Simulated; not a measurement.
**2H-TaSTe monolayer in a perpendicular field**

What dipole does a perpendicular field induce in the 2H-TaSTe monolayer? A positive field points along +c.

Program: an electronic-structure code. Level of theory: plane-wave DFT, PBE-D3(BJ), built-in PAW. Results are calculated unless marked as measured.

**1. The structure**

The cell holds 3 atoms: 1 Te, 1 Ta and 1 S. Cell: a = 3.657 Å, b = 3.657 Å, c = 38.048 Å, α = 90.0°, β = 90.0°, γ = 120.0°. Vacuum lies along c.

**2. Relaxation**

The starting cell is a guess, so the in-plane lattice and the atoms are relaxed first, with the slab cut off from its images along the normal.

input.yaml reads:

```yaml
crystal:
  lattice:
    - [3.65726, 0.0, 0.0]
    - [-1.82863, 3.1672800682, 0.0]
    - [0.0, 0.0, 38.0484140413]
  atoms:
    - { symbol: Te, position: [0.3333333333, 0.6666666667, 0.453369751] }
    - { symbol: Ta, position: [0.0, 0.0, 0.5067583118], spin: 1.0 }
    - { symbol: S, position: [0.3333333333, 0.6666666667, 0.546630249] }
  periodic: [true, true, false]
magnetization:
  spin_polarized: true
kpoints:
  mp_grid: { grid: [12, 12, 1] }
hamiltonian:
  xc: pbe
  dispersion: d3bj
scf:
  occupations: { method: fermi_dirac, width: 0.05 }
  convergence: { dr2_threshold: 1.0e-09 }
relax:
  f_tol: 0.004
  max_steps: 90
  cell: {}
output:
  write_potential: true
  write_density: true
  volumetric_format: npy
```

Command:

```
> dft run input.yaml --threads 2 --pin off --max-ram 3072MiB --backend cpu --events-out ev --progress --plain --runs-dir out
```

Numbers of over 12 decimals in the logs are rounded to 6 here.

What it wrote:

```text
Warning: relax.cell: scf.convergence.dr2_threshold = 1e-9 eV is looser than the 1.63434724076e-10 eV advised for a relaxation that steers and ends on the stress (1e-10 eV for each atom of the cell: 3, times the square of relax.cell.stress_2d_tol = 0.05 N/m over 13.5 Å (the atoms' height at the walk's start and 5 Å past either face), 3.690e-2 GPa, over a crystal's default 0.05). What an SCF threshold leaves in a stress goes as its square root, and in the free energy as the threshold itself, and one threshold admits the most on a small cell: [figures from the program's tests cut] Set scf.convergence.dr2_threshold to 1.63434724076e-10 eV or tighter. [rest of the remark cut]
Engine: dft, x86_64-unknown-linux-gnu
Pseudopotentials: kind: paw
Pseudopotential: Te, paw, valence charge 16, recommended cutoff 420 eV (normal), Te.paw
Pseudopotential: Ta, paw, valence charge 13, recommended cutoff 420 eV (normal), Ta.paw
Pseudopotential: S, paw, valence charge 6, recommended cutoff 420 eV (normal), S.paw
Functional definition: PBE
  parameter kappa = 0.804
  parameter beta = 0.066725
  exchange = pbe_x(kappa = kappa, mu = beta*pi^2/3)
  correlation = pbe_c(beta = beta)
Crystal: 3 atoms, lattice volume = 440.736 Å³
Basis set: ecut = 420 eV, 8527 PW (Γ), exchange–correlation on 50×50×512 points (8 copies of the dense FFT grid, shifted against one another)
Bands: 22, of which v1, the nominal top of the filled ones, is band 18 counted from 1 (17 counted from 0)
Symmetry: 6 space group operations
Space group: P3m1 (ITA 156), of the structure as read, at distance tolerance 7.6e-5 Å
Magnetic group: BNS 156.49 (UNI 1279), of the structure as read, at distance tolerance 7.6e-5 Å
k-points: 19 of 144 (time reversal used)
Non-local potential: Te, projectors of the file, l = 0: 2, l = 1: 2, l = 2: 2, l = 3: 2
Non-local potential: Ta, projectors of the file, l = 0: 3, l = 1: 2, l = 2: 2, l = 3: 1
Non-local potential: S, projectors of the file, l = 0: 2, l = 1: 2, l = 2: 2
PAW form: soft (Blöchl's): semilocal exchange-correlation on the pseudo side does not see the compensation charge
PAW one-centre angular grid: Te, 590 points (default); XC on 64 Gauss nodes
PAW one-centre angular grid: Ta, 590 points (default); XC on 64 Gauss nodes
PAW one-centre angular grid: S, 110 points (default); XC on 64 Gauss nodes
Initial density: superposition of atomic densities (neutral atoms: chi_scale 0, normalization atom)
Starting moments: Σ|m| = 1 μB on 1 of 3 sites
Initial wavefunctions: pseudopotential atomic-orbital guess
Functional: x = pbe(κ = 0.804, μ = 0.219515), c = pbe(β = 0.066725)
SCF iter   1: F=—  HF=-17817.256632 eV  |F-HF|=—  |Δ(HF+E_count)|=         —  Δρ=8.63e-3 (↑8.63e-3 ↓7.33e-3)  dr2=2.06e0  dr2_m=2.27e-2  M=0.723 μB ∫|m|=0.840 μB  β_m=0.30  ethr=3.10e-3  ⟨swp⟩=16.0  Hψ=6903  notcnv=0
Mixer restart at iter 1: flushing history
preconditioner: auto → LDOS  [metal: Δε(μ)=0.057 eV  Ē_g=7.605 eV  σ=0.050 eV  W_gap=0.26  n_scr=20 (ndim 8)  ℏωp=7.3 eV  f_vac=0.793  D(μ)=1.49/eV (n_scr^D=8)]
spin=Collinear: LDOS preconditioning applied to the charge; magnetization (m = ρ↑ − ρ↓) channel mixes plain (no charge-response kernel on spin).
SCF iter   2: F=—  HF=-17816.927626 eV  |F-HF|=—  |Δ(HF+E_count)|=   3.29e-1  Δρ=5.78e-3 (↑5.78e-3 ↓4.90e-3)  dr2=6.85e-1  dr2_m=1.19e-2  M=0.721 μB ∫|m|=0.830 μB  β_m=0.49  ethr=3.10e-3  ⟨swp⟩=3.2  Hψ=1573  notcnv=0
SCF iter   3: F=—  HF=-17816.810032 eV  |F-HF|=—  |Δ(HF+E_count)|=   1.18e-1  Δρ=1.91e-3 (↑1.86e-3 ↓1.91e-3)  dr2=4.52e-2  dr2_m=1.82e-3  M=0.705 μB ∫|m|=0.784 μB  β_m=0.57  ethr=1.96e-3  ⟨swp⟩=4.3  Hψ=1859  notcnv=0
SCF iter   4: F=—  HF=-17816.821216 eV  |F-HF|=—  |Δ(HF+E_count)|=         —  Δρ=8.58e-4 (↑8.58e-4 ↓6.89e-4)  dr2=4.64e-3  dr2_m=1.42e-3  M=0.657 μB ∫|m|=0.704 μB  β_m=0.57  ethr=1.29e-4  ⟨swp⟩=2.5  Hψ=1870  notcnv=0
SCF iter   5: F=—  HF=-17816.822354 eV  |F-HF|=—  |Δ(HF+E_count)|=   1.14e-3  Δρ=3.44e-4 (↑3.44e-4 ↓3.39e-4)  dr2=2.55e-4  dr2_m=3.60e-4  M=0.652 μB ∫|m|=0.691 μB  β_m=0.75  ethr=1.33e-5  ⟨swp⟩=3.4  Hψ=1716  notcnv=0
SCF iter   6: F=—  HF=-17816.822949 eV  |F-HF|=—  |Δ(HF+E_count)|=   5.95e-4  Δρ=1.43e-4 (↑1.43e-4 ↓1.28e-4)  dr2=2.71e-4  dr2_m=5.34e-5  M=0.644 μB ∫|m|=0.676 μB  β_m=0.69  ethr=7.28e-7  ⟨swp⟩=3.2  Hψ=1901  notcnv=0
SCF iter   7: F=—  HF=-17816.822948 eV  |F-HF|=—  |Δ(HF+E_count)|=   9.73e-7  Δρ=7.13e-5 (↑5.47e-5 ↓7.13e-5)  dr2=6.80e-6  dr2_m=1.50e-5  M=0.639 μB ∫|m|=0.669 μB  β_m=0.85  ethr=7.28e-7  ⟨swp⟩=2.9  Hψ=1629  notcnv=0
SCF iter   8: F=—  HF=-17816.822977 eV  |F-HF|=—  |Δ(HF+E_count)|=   2.90e-5  Δρ=2.38e-5 (↑2.32e-5 ↓2.38e-5)  dr2=1.29e-6  dr2_m=1.99e-6  M=0.632 μB ∫|m|=0.660 μB  β_m=0.92  ethr=1.94e-8  ⟨swp⟩=4.0  Hψ=2029  notcnv=0
SCF iter   9: F=—  HF=-17816.822984 eV  |F-HF|=—  |Δ(HF+E_count)|=   7.17e-6  Δρ=9.01e-6 (↑7.94e-6 ↓9.01e-6)  dr2=2.90e-7  dr2_m=2.32e-7  M=0.628 μB ∫|m|=0.655 μB  β_m=0.96  ethr=3.68e-9  ⟨swp⟩=4.0  Hψ=1968  notcnv=0
SCF iter  10: F=—  HF=-17816.822986 eV  |F-HF|=—  |Δ(HF+E_count)|=   1.51e-6  Δρ=4.53e-6 (↑4.00e-6 ↓4.53e-6)  dr2=1.52e-7  dr2_m=5.44e-8  M=0.626 μB ∫|m|=0.653 μB  β_m=0.94  ethr=8.27e-10  ⟨swp⟩=3.4  Hψ=1876  notcnv=0
SCF iter  11: F=—  HF=-17816.822986 eV  |F-HF|=—  |Δ(HF+E_count)|=   2.97e-7  Δρ=1.49e-6 (↑1.49e-6 ↓1.32e-6)  dr2=1.42e-8  dr2_m=6.02e-9  M=0.625 μB ∫|m|=0.652 μB  β_m=0.91  ethr=4.33e-10  ⟨swp⟩=3.1  Hψ=1841  notcnv=0
SCF iter  12: F=—  HF=-17816.822986 eV  |F-HF|=—  |Δ(HF+E_count)|=   4.17e-8  Δρ=4.00e-7 (↑4.00e-7 ↓3.93e-7)  dr2=2.32e-9  dr2_m=3.80e-10  M=0.625 μB ∫|m|=0.651 μB  β_m=0.85  ethr=4.05e-11  ⟨swp⟩=4.0  Hψ=2051  notcnv=0
SCF iter  13: F=-17816.822986 eV  HF=-17816.822986 eV  |F-HF|=1.46e-9  |Δ(HF+E_count)|=   4.17e-9  Δρ=1.33e-7 (↑1.33e-7 ↓1.02e-7)  dr2=1.28e-10  dr2_m=3.29e-11  M=0.625 μB ∫|m|=0.651 μB  ethr=2.86e-12  ⟨swp⟩=9.2  Hψ=6598  notcnv=0
SCF 1 converged in 13 iterations: F = -17816.822986 eV  dr2 = 1.28e-10
  greatest PAW one-centre occupation: 0.999 electrons in one spin orbital (limit 2), on the Ta atom at site 1 (counted from 0), in its partial waves of l = 0
relax step   1: F+E_penalty+E_count = -17816.82298624 eV  Δ(F+E_penalty+E_count) = +0.000e0 eV  max|allowed force component| = 1.756e0 eV/Å  Δτ_max = 0.0000 Å  P = -7.550 N/m  Ω = 440.736 Å³  fix = [c, alpha, beta]  reactions: c -0.000 N/m  (13 SCF iters, accepted)
Crystal: 3 atoms, lattice volume = 428.392 Å³
Basis set: ecut = 420 eV, 8227 PW (Γ), exchange–correlation on 50×50×512 points (8 copies of the dense FFT grid, shifted against one another)
[...]
SCF iter  13: F=—  HF=-17817.251742 eV  |F-HF|=—  |Δ(HF+E_count)|=   3.18e-8  Δρ=2.40e-7 (↑2.40e-7 ↓2.05e-7)  dr2=1.00e-9  dr2_m=2.44e-11  M=0.358 μB ∫|m|=0.365 μB  β_m=0.85  ethr=2.24e-11  ⟨swp⟩=3.8  Hψ=1985  notcnv=0
SCF iter  14: F=-17817.251742 eV  HF=-17817.251742 eV  |F-HF|=1.08e-9  |Δ(HF+E_count)|=   6.73e-9  Δρ=5.91e-8 (↑5.30e-8 ↓5.91e-8)  dr2=3.80e-11  dr2_m=3.87e-12  M=0.358 μB ∫|m|=0.365 μB  ethr=2.86e-12  ⟨swp⟩=12.3  Hψ=6309  notcnv=0
SCF 3 converged in 14 iterations: F = -17817.251742 eV  dr2 = 3.80e-11
relax step   3: F+E_penalty+E_count = -17817.25174154 eV  Δ(F+E_penalty+E_count) = -1.572e-1 eV  max|allowed force component| = 2.151e-1 eV/Å  Δτ_max = 0.1134 Å  P = -0.744 N/m  Ω = 404.943 Å³  energy of the carried Pulay correction = +1.003e-3 eV  fix = [c, alpha, beta]  reactions: c -0.000 N/m  (14 SCF iters, accepted)
[...]
relax step   4: F+E_penalty+E_count = -17817.25582189 eV  Δ(F+E_penalty+E_count) = -4.080e-3 eV  max|allowed force component| = 9.124e-2 eV/Å  Δτ_max = 0.0069 Å  P = +0.058 N/m  Ω = 400.117 Å³  energy of the carried Pulay correction = +1.145e-3 eV  fix = [c, alpha, beta]  reactions: c +0.000 N/m  (11 SCF iters, accepted)
[...]
relax step   5: F+E_penalty+E_count = -17817.25604850 eV  Δ(F+E_penalty+E_count) = -2.266e-4 eV  max|allowed force component| = 1.436e-2 eV/Å  Δτ_max = 0.0038 Å  P = -0.014 N/m  Ω = 400.270 Å³  energy of the carried Pulay correction = +1.141e-3 eV  fix = [c, alpha, beta]  reactions: c -0.000 N/m  (10 SCF iters, accepted)
[...]
relax step   6: F+E_penalty+E_count = -17817.25605629 eV  Δ(F+E_penalty+E_count) = -7.788e-6 eV  max|allowed force component| = 1.181e-3 eV/Å  Δτ_max = 0.0007 Å  P = +0.001 N/m  Ω = 400.264 Å³  energy of the carried Pulay correction = +1.141e-3 eV  fix = [c, alpha, beta]  reactions: c +0.000 N/m  (9 SCF iters, accepted)
Basis set: ecut = 420 eV, 7801 PW (Γ), exchange–correlation on 48×48×512 points (8 copies of the dense FFT grid, shifted against one another)
Initial wavefunctions: pseudopotential atomic-orbital guess (no wavefunctions were taken with the density)
iter 1 solved again at ethr=2.86e-7 eV; its pass at ethr=3.10e-3 eV (dr2=1.00e-4 eV) is discarded
SCF iter   1: F=—  HF=-17817.255067 eV  |F-HF|=—  |Δ(HF+E_count)|=         —  Δρ=1.85e-5 (↑1.85e-5 ↓1.83e-5)  dr2=6.54e-7  dr2_m=1.15e-9  M=0.256 μB ∫|m|=0.261 μB  β_m=0.65  ethr=2.86e-7  ⟨swp⟩=6.1  Hψ=10896  notcnv=0
preconditioner: auto → LDOS  [metal: Δε(μ)=0.032 eV  Ē_g=7.973 eV  σ=0.050 eV  W_gap=0.16  n_scr=18 (ndim 8)  ℏωp=7.7 eV  f_vac=0.802  D(μ)=3.38/eV (n_scr^D=14)]
spin=Collinear: LDOS preconditioning applied to the charge; magnetization (m = ρ↑ − ρ↓) channel mixes plain (no charge-response kernel on spin).
SCF iter   2: F=—  HF=-17817.255151 eV  |F-HF|=—  |Δ(HF+E_count)|=   8.48e-5  Δρ=6.34e-6 (↑6.34e-6 ↓6.26e-6)  dr2=1.10e-7  dr2_m=1.49e-10  M=0.256 μB ∫|m|=0.261 μB  β_m=0.55  ethr=1.87e-9  ⟨swp⟩=3.6  Hψ=2075  notcnv=0
SCF iter   3: F=—  HF=-17817.255152 eV  |F-HF|=—  |Δ(HF+E_count)|=   1.84e-7  Δρ=1.79e-6 (↑1.79e-6 ↓1.76e-6)  dr2=7.79e-9  dr2_m=1.83e-11  M=0.256 μB ∫|m|=0.261 μB  β_m=0.64  ethr=3.16e-10  ⟨swp⟩=3.3  Hψ=1564  notcnv=0
SCF iter   4: F=-17817.255152 eV  HF=-17817.255152 eV  |F-HF|=3.70e-9  |Δ(HF+E_count)|=   3.04e-8  Δρ=1.96e-7 (↑1.91e-7 ↓1.96e-7)  dr2=3.32e-10  dr2_m=2.88e-12  M=0.256 μB ∫|m|=0.261 μB  ethr=2.86e-12  ⟨swp⟩=15.1  Hψ=8691  notcnv=0
SCF 7 converged in 4 iterations: F = -17817.255152 eV  dr2 = 3.32e-10
relax step   7: F+E_penalty+E_count = -17817.25515167 eV  Δ(F+E_penalty+E_count) = +9.046e-4 eV  max|allowed force component| = 1.327e-3 eV/Å  Δτ_max = 0.0000 Å  P = -0.006 N/m  Ω = 400.264 Å³  fix = [c, alpha, beta]  reactions: c -0.000 N/m  stress off target by 6.15e-3 N/m on what of the cell is left free  SCF on the basis re-selected at this cell (its energy is not comparable with the rows above)  (4 SCF iters)
basis re-selected at this cell: Δ(F+E_penalty+E_count) = +9.046e-4 eV, ΔP = -0.007 N/m vs the last step (what re-selecting the basis moved, of the pressure what is left beyond the Pulay correction that the steps carried, after the strain that the cell walked since its last selection, with what the two solves' SCF thresholds leave and, on support functions, any second-order correction that the steps lacked; it is no measure of the basis error at this ecutwfc). The dense FFT grid was sized anew with the basis: this SCF ran on 24×24×256 points, the steps before it on 25×25×256, so part of this shift can come from that change (see relax.cell in the input reference). [rest of the remark cut]
WARN: The output density's exchange-correlation potential varies sharply where the density is thin. Do not read a vacuum level from v_tot or v_xc, or from such a field of the output density. On a cell that repeats whose density bears no net charge and no dipole along the vacuum's axis use v_es (v_loc + v_h of the components); under efield.dipole_correction with no amplitude use v_es + v_field, which holds any externa [...]
SCF converged after 4 iterations
Magnetization: 0.2563 μB (17.6281 up, 17.3719 down)
Absolute magnetization: 0.2610 μB (∫|ρ↑−ρ↓|, with the PAW one-centre terms)
Spin contamination: 0.0005 ħ² per cell (⟨S²⟩ above its minimum at these occupations)
Per-site moments (μB) at R_I (Å): [(0.012685, 1.157078), (0.099147, 1.017030), (0.019410, 1.017030)]
Free energy (F): -17817.255152 eV
Harris-Foulkes:  -17817.255152 eV  (|F-HF|=3.70e-9)
Internal energy: -17817.228333 eV  (E = F + TS)
E sigma→0 (E₀):  -17817.241742 eV
Entropy (-TS):   -0.026819 eV (-8.940 meV/atom)
Fermi energy:    -5.093656 eV
--- Per-component energies (eV) ---
  E_band       = -971.903385
  E_kinetic    = 654.558423
  E_local      = -85280.826680  (includes V_loc(G=0)·N_el)
  E_nonlocal   = -267.419332
  E_hartree    = 42408.253322
  E_xc         = -440.362034
  E_vxc        = -396.284218  (∫ρ·V_xc dr)
  E_paw        = -13659.561763  (= ΣΔE_a)
  E_vpaw       = -498.437907  (= ΣTr[D̂ρ^β])
  E_aug_tail   = -0.000024  (compensation charges beyond the density's cutoff)
  E_ewald      = 38769.110727
  E_disp       = -0.980970  (pairwise vdW)
  E_smearing   = -0.026819  (= −TS)
  E_closure    = 0.000000  (closes the sum)
  Σ components = -17817.255152   (vs F -17817.255152, Δ=0.00e0)
--- Forces (eV/Å), atoms counted from 1 ---
  atom   1  Te     0.00000000    -0.00000000    -0.00085368
  atom   2  Ta    -0.00000000    -0.00000000    -0.00047176
  atom   3  S      0.00000000    -0.00000000     0.00132749
  max |Σ_I F_I| component: 2.04e-6 eV/Å
--- 2D stress c σ (N/m, compression-positive) ---
       -0.006150      -0.000000      -0.000000
       -0.000000      -0.006150      -0.000000
       -0.000000      -0.000000      -0.000000
  P = ½ c Tr σ = -0.0061 N/m
--- Band table (eV; the first three rows and the last of 38) ---
  k-point 0 ↑: bands = [... 14 lower, -7.3167, -5.4925, -5.4925, -4.2550, -2.0519, -2.0519, -1.5777, -1.5777]
  k-point 1 ↑: bands = [... 14 lower, -7.2318, -5.7482, -5.5866, -4.3547, -2.1848, -1.9894, -1.9610, -1.6337]
  k-point 2 ↑: bands = [... 14 lower, -7.2747, -6.3497, -5.7563, -4.7096, -2.7644, -2.1318, -1.9569, -1.3612]
  k-point 18 ↓: bands = [... 14 lower, -8.5733, -8.2042, -6.7793, -4.7040, -3.1796, -1.8624, -1.1160, 0.0075]
  the weakly bound empty levels are not read free of the cell's end (no_gap_told)
--- Relaxed structure (6 steps of the walk, 6 accepted, 1 SCFs on fresh bases) ---
  F+E_penalty+E_count = -17817.25515167 eV   max|allowed force component| = 1.327e-3 eV/Å   (the final SCF, on the basis selected at the relaxed cell)
  cell:  # Å, volume = 400.2639 Å³
    - [3.485296, 0.0, 0]
    - [-1.742648, 3.018355, 0]
    - [0, 0, 38.0484140413]
  atoms:
    - { symbol: Te, position: [0.333333, 0.666667, 0.455530] }
    - { symbol: Ta, position: [1.7866270369214515e-19, -3.700743415524894e-17, 0.506892] }
    - { symbol: S, position: [0.333333, 0.666667, 0.544336] }
```

It took 6.4 min on 2 threads of Intel Xeon at 2.50GHz (Skylake/Cascade Lake), shared host; peak memory 0.84 GiB; 12 min of CPU time.

The steps of the relaxation:

```tsv
step	energy less that of the first step (eV)	largest force component (eV/Å)	volume (Å³)
1	0.0000	1.7559	440.74
2	-0.2715	1.2986	428.39
3	-0.4288	0.2151	404.94
4	-0.4328	0.0912	400.12
5	-0.4331	0.0144	400.27
6	-0.4331	0.0012	400.26
7*	-0.4322	0.0013	400.26
```

Relaxation steps marked * repeat the geometry before them on a plane-wave basis chosen anew for their cell, so energy and pressure can jump there.

Forces are held to the 6 operations that the run works with; a distortion that breaks them can't arise in this run.

```tsv
cell as run	before	after	change
a (Å)	3.657	3.485	-4.7 %
b (Å)	3.657	3.485	-4.7 %
```

The atoms that moved most (Å, along periodic axes as changes of fractional coordinates times the final cell, across vacuum about the mean position):

```tsv
atom	dx	dy	dz	length
S3	0.000	0.000	-0.087	0.087
Te1	0.000	0.000	0.082	0.082
Ta2	0.000	0.000	0.005	0.005
```

Final coordinates:

```
Te Ta S
1.0
     3.48530    0.00000    0.00000
    -1.74265    3.01835    0.00000
     0.00000    0.00000   38.04841
Te Ta S
1 1 1
Cartesian
  0.0000 2.0122 17.3322
  0.0000 0.0000 19.2864
  0.0000 2.0122 20.7111
```

Numbers from this step:

| Property | Result |
| --- | --- |
| energy at zero smearing | -17817.2417 eV |
| total moment | 0.2563 μB |
| site moments | 0.01268, 0.09915, 0.01941 μB |

The lattice constant a goes from 3.657 to 3.485 Å.

(Part 1 of 2 ends here.)

[Logs are printed without paths, hosts, clocks, repeated set-up lines and the standing remarks that a program may print on its own settings, such as how far it seeks lower states.]

[Hosts, paths, dates, database ids (printed as entryN), source tags and the programs' standing remarks are cut or masked in the printed files.]

[Maps of the electrostatic potential energy from the program leave out the sawtooth potential of an applied field or a dipole correction, so their vacuum need not be flat; planar profiles and work functions include it.]
